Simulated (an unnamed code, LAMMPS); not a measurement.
# Glassy 75Sc2O3-25SiO2 (mol %) (72 atoms) in motion, part 3 of 3

Wanted: a short trajectory of glassy 75Sc2O3-25SiO2 (mol %) (72 atoms) with its pair distributions.

unnamed code; Kohn-Sham DFT, r2SCAN, PAW (set soft_2), plane waves.

The cell: 24 Sc, 4 Si and 44 O. The quench rate of 20 K/ps is many orders above laboratory rates. The starting topology of bonds comes from the classical model. Sampling is at Γ alone, for a cell whose shortest periodic width is 10 Å.

So far, density (g/cm³): step 5 (distances and neighbours late in the run) 3.40.

### 6. Single point at the last frame

The last frame is solved once more, with the analyses that the dynamics left out.

input.yaml reads:

```yaml
crystal:
  lattice:
    - [9.74808, 0.0, 0.0]
    - [0.0, 9.74808, 0.0]
    - [0.0, 0.0, 9.74808]
  atoms:
    - { symbol: Sc, position: [0.68915, 0.38963, 0.19744] }
    - { symbol: Sc, position: [0.46191, 0.97418, 0.93679] }
    - { symbol: Sc, position: [0.65557, 0.26015, 0.91423] }
    - { symbol: Sc, position: [0.47919, 0.26299, 0.48895] }
    - { symbol: Sc, position: [0.05401, 0.28973, 0.18777] }
    - { symbol: Sc, position: [0.29057, 0.40823, 0.91193] }
    - { symbol: Sc, position: [0.19093, 0.76128, 0.43497] }
    - { symbol: Sc, position: [0.80626, 0.33437, 0.54801] }
    - { symbol: Sc, position: [0.19017, 0.3915, 0.51688] }
    - { symbol: Sc, position: [0.76921, 0.6977, 0.63816] }
    - { symbol: Sc, position: [0.23778, 0.02184, 0.62833] }
    - { symbol: Sc, position: [0.45475, 0.88611, 0.33504] }
    - { symbol: Sc, position: [0.50197, 0.58296, 0.63674] }
    - { symbol: Sc, position: [0.97617, 0.55743, 0.33141] }
    - { symbol: Sc, position: [0.86851, 0.53829, 0.9647] }
    - { symbol: Sc, position: [0.01657, 0.94667, 0.22868] }
    - { symbol: Sc, position: [0.59223, 0.01301, 0.63399] }
    - { symbol: Sc, position: [0.38293, 0.509, 0.27228] }
    - { symbol: Sc, position: [0.54002, 0.63227, 0.94716] }
    - { symbol: Sc, position: [0.69708, 0.07144, 0.27465] }
    - { symbol: Sc, position: [0.22079, 0.70185, 0.08998] }
    - { symbol: Sc, position: [0.35107, 0.18057, 0.13664] }
    - { symbol: Sc, position: [0.10523, 0.6136, 0.74947] }
    - { symbol: Sc, position: [0.02255, 0.24288, 0.80971] }
    - { symbol: Si, position: [0.90519, 0.0043, 0.54254] }
    - { symbol: Si, position: [0.08473, 0.907, 0.871] }
    - { symbol: Si, position: [0.66276, 0.70481, 0.35023] }
    - { symbol: Si, position: [0.7954, 0.90231, 0.96331] }
    - { symbol: O, position: [0.16834, 0.45009, 0.28319] }
    - { symbol: O, position: [0.91919, 0.92054, 0.85311] }
    - { symbol: O, position: [0.74916, 0.73701, 0.99271] }
    - { symbol: O, position: [0.14772, 0.06044, 0.82447] }
    - { symbol: O, position: [0.85647, 0.33201, 0.85345] }
    - { symbol: O, position: [0.69536, 0.20459, 0.11224] }
    - { symbol: O, position: [0.11688, 0.89003, 0.03612] }
    - { symbol: O, position: [0.13959, 0.10758, 0.2484] }
    - { symbol: O, position: [0.89625, 0.44284, 0.16381] }
    - { symbol: O, position: [0.32944, 0.72039, 0.27766] }
    - { symbol: O, position: [0.39629, 0.77725, 0.98104] }
    - { symbol: O, position: [0.43509, 0.23004, 0.95287] }
    - { symbol: O, position: [0.37984, 0.45947, 0.49379] }
    - { symbol: O, position: [0.68303, 0.49457, 0.60154] }
    - { symbol: O, position: [0.91031, 0.62276, 0.76676] }
    - { symbol: O, position: [0.70638, 0.2861, 0.38148] }
    - { symbol: O, position: [0.92678, 0.14891, 0.62699] }
    - { symbol: O, position: [0.42623, 0.00764, 0.74211] }
    - { symbol: O, position: [0.86452, 0.0431, 0.38879] }
    - { symbol: O, position: [0.05485, 0.92433, 0.52765] }
    - { symbol: O, position: [0.06439, 0.75022, 0.26488] }
    - { symbol: O, position: [0.14401, 0.39536, 0.72817] }
    - { symbol: O, position: [0.66845, 0.46681, 0.99021] }
    - { symbol: O, position: [0.15643, 0.80143, 0.76545] }
    - { symbol: O, position: [0.59609, 0.57603, 0.26949] }
    - { symbol: O, position: [0.55835, 0.74214, 0.47972] }
    - { symbol: O, position: [0.78022, 0.92084, 0.60813] }
    - { symbol: O, position: [0.43991, 0.01434, 0.15522] }
    - { symbol: O, position: [0.97603, 0.38581, 0.43889] }
    - { symbol: O, position: [0.60577, 0.7111, 0.75175] }
    - { symbol: O, position: [0.15507, 0.27481, 0.01055] }
    - { symbol: O, position: [0.32563, 0.88775, 0.50742] }
    - { symbol: O, position: [0.09402, 0.58366, 0.96377] }
    - { symbol: O, position: [0.43601, 0.31123, 0.2667] }
    - { symbol: O, position: [0.53621, 0.05572, 0.43095] }
    - { symbol: O, position: [0.12696, 0.60026, 0.53063] }
    - { symbol: O, position: [0.29087, 0.20604, 0.56441] }
    - { symbol: O, position: [0.62193, 0.21808, 0.65011] }
    - { symbol: O, position: [0.65115, 0.84628, 0.26573] }
    - { symbol: O, position: [0.85033, 0.96894, 0.11553] }
    - { symbol: O, position: [0.81017, 0.65015, 0.41181] }
    - { symbol: O, position: [0.36549, 0.53829, 0.06642] }
    - { symbol: O, position: [0.41212, 0.52415, 0.80567] }
    - { symbol: O, position: [0.66701, 0.98955, 0.9106] }
kpoints:
  mp_grid: { grid: [1, 1, 1] }
hamiltonian:
  xc: r2scan
scf:
  occupations: { method: fixed }
output:
  forces: true
  stress: true
  populations: true
  dos:
    method: { smearing: { sigma: 0.08 } }
    de: 0.1
    projected: { site_lists: { O: [O], Sc: [Sc], Si: [Si] } }
  eigenvalues: true
  write_density: true
  write_potential: true
  volumetric_format: npy
  elf: true
```

Launch:

```bash
$ dft run input.yaml --threads 4 --pin off --max-ram 8192MiB --backend cpu --events-out ev --progress --plain --runs-dir out
```

The log of the run:

```text
[...]
Crystal: 72 atoms, lattice volume = 926.312 Å³
Basis set: ecut = 500 eV, 23583 PW (Γ), exchange–correlation on 288×288×288 points (64 copies of the dense FFT grid, shifted against one another)
Bands: 344, of which v1, the nominal top of the filled ones, is band 272 counted from 1 (271 counted from 0)
Symmetry: 1 space group operations
[...]
k-points: 1
[...]
SCF iter   1: F=—  HF=-79084.282561 eV  |F-HF|=—  |Δ(HF+E_count)|=         —  Δρ=1.58e-2  dr2=2.73e0  dr2_τ=3.96e0  ethr=1.77e-3  ⟨swp⟩=4.0  Hψ=1131  notcnv=0  defer=70
[...]
SCF iter  10: F=-79085.574894 eV  HF=-79085.574894 eV  |F-HF|=7.28e-10  |Δ(HF+E_count)|=   3.61e-8  Δρ=1.64e-6  dr2=2.36e-8  dr2_τ=3.15e-9  ethr=1.84e-11  ⟨swp⟩=17.0  Hψ=2567  notcnv=0
SCF 1 converged in 10 iterations: F = -79085.574894 eV  dr2 = 2.36e-8
[...]
SCF converged after 10 iterations
Free energy (F): -79085.574894 eV
[...]
Internal energy: -79085.574894 eV  (E = F + TS)
E sigma→0 (E₀):  -79085.574894 eV
Fermi energy:    6.481471 eV
[...]
--- Forces (eV/Å), atoms counted from 1 ---
  atom   1  Sc    -0.18033310     0.19550048     1.05052578
  atom   2  Sc    -0.75755955    -1.12957911     0.44344307
  atom   3  Sc    -0.03480244     0.34838658    -0.24155948
  atom   4  Sc     0.69236097    -0.10333640    -0.52651991
  atom   5  Sc     0.97630428     0.75762223     0.65171119
  atom   6  Sc    -0.01433556    -0.58514199     0.94771148
  atom   7  Sc    -0.86741533     0.53331334     0.27519766
  atom   8  Sc    -0.71448566    -0.74980098     0.64337023
  atom   9  Sc    -1.56645221    -0.25237082    -0.14233296
  atom  10  Sc     0.46035650    -0.54483717     0.05938284
  atom  11  Sc     0.38800382    -0.28033721     0.75793571
  atom  12  Sc    -0.90809112     0.26100215     0.26004313
  atom  13  Sc    -0.12452118    -0.46868301    -1.64921886
  atom  14  Sc     1.05879746    -0.24254759    -0.00661995
[...]
atom  71  O      0.23662773     0.11052524    -0.46992692
  atom  72  O     -1.04371408     1.22455094    -0.85956001
  max |Σ_I F_I| component: 1.50e-4 eV/Å
--- Stress (GPa, compression-positive) ---
       -2.684384      -0.725173      -0.364882
       -0.725174      -3.734546      -0.117346
       -0.364884      -0.117346      -4.605346
  P = ⅓ Tr σ = -3.6748 GPa (-36.748 kbar)
--- Band table (eV) ---
[...]
--- Löwdin populations: 72 sites ---
  site symbol       q [e]
     0     Sc      9.7479
     1     Sc      9.7005
     2     Sc      9.6224
[...]
71      O      6.8241
  spilling = 0.004748 (of n_electrons = 544.000000)
```

The job ended after 29 s (4 threads of Arm Neoverse V2, shared host; peak memory 2.6 GiB).

Numbers from this run:

| Item | Value |
| --- | --- |
| free energy | -79085.5749 eV |
| free energy per atom | -1098.4108 eV/atom |
| SCF cycles | 10 |
| pressure | -3.675 GPa |
| r.m.s. force component | 0.7288 eV/Å |
| longest force | 3.476 eV/Å |
| Fermi energy | 6.481 eV |
| gap (highest filled to lowest empty level) | 4.057 eV |
| spilling of the projection | 0.004748 |

Neighbours are counted within 2.93 Å (O-Sc), 2.12 Å (O-Si), the cutoffs taken from the dynamics.

Length of the force by element and coordination:

| element | coordination | atoms | mean length of the force (eV/Å) | spread | least | most |
| --- | --- | --- | --- | --- | --- | --- |
| O | all | 44 | 1.02 | 0.412 | 0.344 | 2.12 |
| O | 2 | 1 | 0.344 | 0 | 0.344 | 0.344 |
| O | 3 | 23 | 1.12 | 0.407 | 0.513 | 2.12 |
| O | 4 | 20 | 0.930 | 0.374 | 0.411 | 1.82 |
| Sc | all | 24 | 1.11 | 0.508 | 0.303 | 2.37 |
| Sc | 5 | 10 | 1.36 | 0.585 | 0.306 | 2.37 |
| Sc | 6 | 13 | 0.991 | 0.320 | 0.425 | 1.59 |
| Sc | 7 | 1 | 0.303 | 0 | 0.303 | 0.303 |
| Si | all | 4 | 2.41 | 0.818 | 1.18 | 3.48 |

Löwdin charges by element and coordination (they lack the spilled electrons, 0.036 e an atom on average):

| element | coordination | atoms | mean charge (e) | spread | least | most |
| --- | --- | --- | --- | --- | --- | --- |
| O | all | 44 | -0.789 | 0.0393 | -0.862 | -0.707 |
| O | 2 | 1 | -0.817 | 0 | -0.817 | -0.817 |
| O | 3 | 23 | -0.785 | 0.0487 | -0.862 | -0.707 |
| O | 4 | 20 | -0.793 | 0.0247 | -0.844 | -0.749 |
| Sc | all | 24 | 1.27 | 0.0483 | 1.17 | 1.38 |
| Sc | 5 | 10 | 1.25 | 0.0472 | 1.17 | 1.30 |
| Sc | 6 | 13 | 1.29 | 0.0403 | 1.22 | 1.38 |
| Sc | 7 | 1 | 1.33 | 0 | 1.33 | 1.33 |
| Si | all | 4 | 1.69 | 0.0169 | 1.67 | 1.72 |

States in the cell by windows of 1 eV, zero at the Fermi level; the larger projections on atomic orbitals stand beside the total:

| from (eV) | to (eV) | total | O p | Sc d | O s |
| --- | --- | --- | --- | --- | --- |
| -18 | -17 | 29.2 | 0.1 | 1.5 | 23.6 |
| -17 | -16 | 40.3 | 0.1 | 2.9 | 34.2 |
| -16 | -15 | 1.8 | 0.0 | 0.1 | 1.6 |
| -15 | -8 | 0.0 | 0.0 | 0.0 | 0.0 |
| -8 | -7 | 2.0 | 1.4 | 0.0 | 0.1 |
| -7 | -6 | 4.0 | 2.7 | 0.2 | 0.4 |
| -6 | -5 | 3.8 | 2.7 | 0.2 | 0.2 |
| -5 | -4 | 19.4 | 14.6 | 1.4 | 0.5 |
| -4 | -3 | 44.0 | 34.5 | 6.5 | 0.3 |
| -3 | -2 | 71.2 | 57.9 | 10.3 | 0.3 |
| -2 | -1 | 70.6 | 61.0 | 7.4 | 0.3 |
| -1 | 0 | 48.4 | 44.5 | 2.8 | 0.2 |
| 0 | 1 | 0.6 | 0.5 | 0.0 | 0.0 |
| 1 | 3 | 0.0 | 0.0 | 0.0 | 0.0 |
| 3 | 4 | 0.8 | 0.0 | 0.6 | 0.0 |
| 4 | 5 | 33.8 | 2.1 | 29.4 | 0.4 |

The curve was stored every 0.10 eV, coarse against its broadening of 0.08 eV, so these counts are rough.

With fixed occupations the program's Fermi level is the highest filled level; weight inside the gap is the broadening of levels at its edges.

Between -26 and -18 eV lie 17 more states.

The stored curve holds about 352 of the 544 electrons; the rest, give or take the few that broadening carries across the Fermi level, lie in deeper levels below its range.

The levels nearest the highest filled one (over half full), pooled over k-points and spins:

| level less the highest filled one (eV) | occupation |
| --- | --- |
| -0.284 | 2 |
| -0.234 | 2 |
| -0.189 | 2 |
| -0.0944 | 2 |
| -0.0738 | 2 |
| 0 | 2 |
| 4.06 | 0 |
| 4.13 | 0 |
| 4.25 | 0 |
| 4.29 | 0 |
| 4.37 | 0 |
| 4.48 | 0 |

Valence density in the bc plane at fractional x = 0.683, with atoms of Sc and Si and O within 0.2 Å of it. It is the smooth field of the valence electrons, not physical close to the nuclei.

Ten even steps from '0' (0.0 e/Å³) to '9' (6.6 e/Å³), each cell a mean:
```
210001342003872000011100012
830002795101220000000000038
720002674100000000000000027
100000121000000000000000001
000000000000000000000000000
000000000000000000111000000
000000000000000000110000000
000001210000111000110000000
100002210001475100110000000
000001100001597200000000000
000000000000243100000000000
000000000000000000000000000
000000000000000000000000000
000000133100000000000000000
000000377300000000000000000
023100244200000000000011000
388510011000000000000244200
399610000243100000000266300
144200001598300000000133100
000012211599300000000000000
000038621243100000000000000
000048720000000000000000000
000013210001220000000000000
000000000003872000012100000
```
Columns run along b (9.7 Å), rows up along c (9.7 Å). Atoms in or near the plane, at fractional coordinates: Sc at (0.39, 0.20), Sc at (0.07, 0.27), Si at (0.70, 0.35), O at (0.20, 0.11), O at (0.49, 0.60), O at (0.47, 0.99), O at (0.99, 0.91).

ELF in the bc plane at fractional x = 0.683, with atoms of Sc and Si and O within 0.2 Å of it. It is the smooth field of the valence electrons, not physical close to the nuclei.

Values, 13 rows by 16 columns, each cell a mean:
```
0.75 0.52 0.09 0.56 0.61 0.38 0.61 0.72 0.76 0.24 0.24 0.70 0.67 0.26 0.49 0.73
0.76 0.62 0.12 0.63 0.63 0.37 0.17 0.46 0.36 0.07 0.08 0.16 0.14 0.07 0.53 0.74
0.44 0.18 0.07 0.14 0.16 0.05 0.02 0.03 0.03 0.11 0.48 0.64 0.48 0.10 0.15 0.42
0.06 0.06 0.48 0.67 0.53 0.13 0.12 0.43 0.39 0.14 0.35 0.52 0.46 0.12 0.08 0.05
0.28 0.11 0.63 0.81 0.72 0.17 0.43 0.76 0.73 0.46 0.16 0.31 0.10 0.13 0.40 0.21
0.12 0.05 0.34 0.51 0.29 0.05 0.40 0.75 0.71 0.56 0.09 0.14 0.07 0.13 0.45 0.24
0.05 0.06 0.04 0.19 0.36 0.27 0.13 0.41 0.40 0.13 0.10 0.20 0.25 0.07 0.09 0.07
0.06 0.07 0.10 0.66 0.73 0.76 0.41 0.04 0.03 0.11 0.24 0.19 0.21 0.16 0.10 0.03
0.48 0.57 0.29 0.56 0.75 0.69 0.28 0.06 0.30 0.38 0.24 0.14 0.52 0.73 0.66 0.14
0.66 0.47 0.47 0.14 0.22 0.40 0.56 0.35 0.44 0.68 0.50 0.25 0.75 0.73 0.81 0.26
0.23 0.34 0.47 0.69 0.40 0.56 0.43 0.55 0.15 0.37 0.19 0.07 0.36 0.65 0.52 0.09
0.02 0.30 0.79 0.61 0.70 0.23 0.37 0.34 0.27 0.07 0.08 0.27 0.21 0.08 0.04 0.04
0.28 0.11 0.48 0.54 0.35 0.15 0.65 0.70 0.75 0.25 0.30 0.77 0.74 0.34 0.16 0.35
```
Columns run along b (9.7 Å), rows up along c (9.7 Å). Atoms in or near the plane, at fractional coordinates: Sc at (0.39, 0.20), Sc at (0.07, 0.27), Si at (0.70, 0.35), O at (0.20, 0.11), O at (0.49, 0.60), O at (0.47, 0.99), O at (0.99, 0.91).

Mean Löwdin charges: O -0.79, Sc +1.27, Si +1.69 e (they miss 0.47 % of the electrons, so they add up to more than the cell's charge). The largest share in the top eV of filled states is O p (93 % of the projected weight), and in the lowest eV of empty states Sc d (88 % of the projected weight).

Local excerpt of 14 atoms (numbers count through the whole input) about Sc10, picked at random; x, y, z are measured from there.

| atom | x | y | z | distance (Å) | bonds | Löwdin charge (e) | Fx | Fy | Fz (eV/Å) |
| --- | --- | --- | --- | --- | --- | --- | --- | --- | --- |
| Sc10 | 0.00 | 0.00 | 0.00 | 0.00 | 6 | 1.29 | 0.46 | -0.54 | 0.06 |
| O58 | -1.59 | 0.13 | 1.11 | 1.94 | 3 | -0.71 | -0.01 | 0.49 | 0.75 |
| O43 | 1.38 | -0.73 | 1.25 | 2.00 | 3 | -0.71 | -1.10 | -0.16 | -0.27 |
| O42 | -0.84 | -1.98 | -0.36 | 2.18 | 3 | -0.76 | 0.02 | 0.53 | 0.19 |
| O55 | 0.11 | 2.18 | -0.29 | 2.20 | 3 | -0.83 | -0.44 | -1.46 | 0.21 |
| O69 | 0.40 | -0.46 | -2.21 | 2.29 | 3 | -0.81 | -0.37 | 1.29 | 0.02 |
| O54 | -2.06 | 0.43 | -1.54 | 2.61 | 4 | -0.84 | 0.76 | -0.49 | -0.10 |
| Sc13 | -2.61 | -1.12 | -0.01 | 2.84 | 5 | 1.21 | -0.12 | -0.47 | -1.65 |
| Si27 | -1.04 | 0.07 | -2.81 | 2.99 | 4 | 1.67 | 0.11 | -0.82 | 0.84 |
| O30 | 1.46 | 2.17 | 2.10 | 3.35 | 2 | -0.82 | -0.14 | -0.28 | 0.14 |
| Si25 | 1.33 | 2.99 | -0.93 | 3.40 | 4 | 1.69 | 2.35 | 0.84 | 0.58 |
| O31 | -0.20 | 0.38 | 3.46 | 3.48 | 3 | -0.85 | 0.91 | 0.69 | -0.37 |
| Sc17 | -1.73 | 3.07 | -0.04 | 3.52 | 5 | 1.28 | 0.04 | 0.23 | -0.20 |
| Sc23 | 3.28 | -0.82 | 1.09 | 3.55 | 5 | 1.20 | -0.50 | -1.44 | -0.17 |

The column of bonds counts only the pairs O-Sc within 2.93 Å, O-Si within 2.12 Å; other neighbours, such as metal atoms beside each other in a compound, aren't counted, and periodic images can show an atom twice.

### 7. Results

```json
{
 "mean temperature, second half": "362.7 K",
 "temperature swing, second half": "17.27 K",
 "slope of the conserved energy against time, by least squares": "-0.0188 meV/atom/ps",
 "free energy per atom": "-1098.4108 eV/atom",
 "pressure": "-3.675 GPa",
 "r.m.s. force component": "0.7288 eV/Å",
 "gap (highest filled to lowest empty level)": "4.057 eV",
 "wall time of the 3 DFT runs": "30 min"
}
```

**Reading.** Over the second half of 160 fs the temperature averages 363 K with swings of 17 K r.m.s. The conserved energy stays within 0.058 meV/atom, peak to peak. The mean temperature of 363 K lies well off the 300 K of the input: without a thermostat, the energy that the start releases heats the cell. The count of bonds goes from 149 in the first frame to 151 in the last, by one set of cutoffs: 1 pairs passed out of them and 3 came within. The run spans 0.16 ps, too short for its means to be equilibrium values. By these cutoffs 52 % of O atoms have 3, 54 % of Sc atoms have 6 and all Si atoms have 4 bonded neighbours. Between filled and empty levels lie 4.06 eV (at Γ alone); a semilocal functional tends to put such gaps too low. In a disordered cell it changes from sample to sample, and tail or defect levels can set it.

Caveats: The network of bonds at the start is that of the classical potential that made the cell; in DFT 1 of its 149 bonded pairs passed out of the cutoffs and 3 came within them. The pressure of -3.7 GPa is that of one thermal frame at a volume set beforehand, without the kinetic term.

[Logs are printed without paths, hosts, clocks, repeated set-up lines and the standing remarks that a program may print on its own settings, such as how far it seeks lower states.]

[Hosts, paths, dates, database ids (printed as entryN), source tags and the programs' standing remarks are cut or masked in the printed files.]
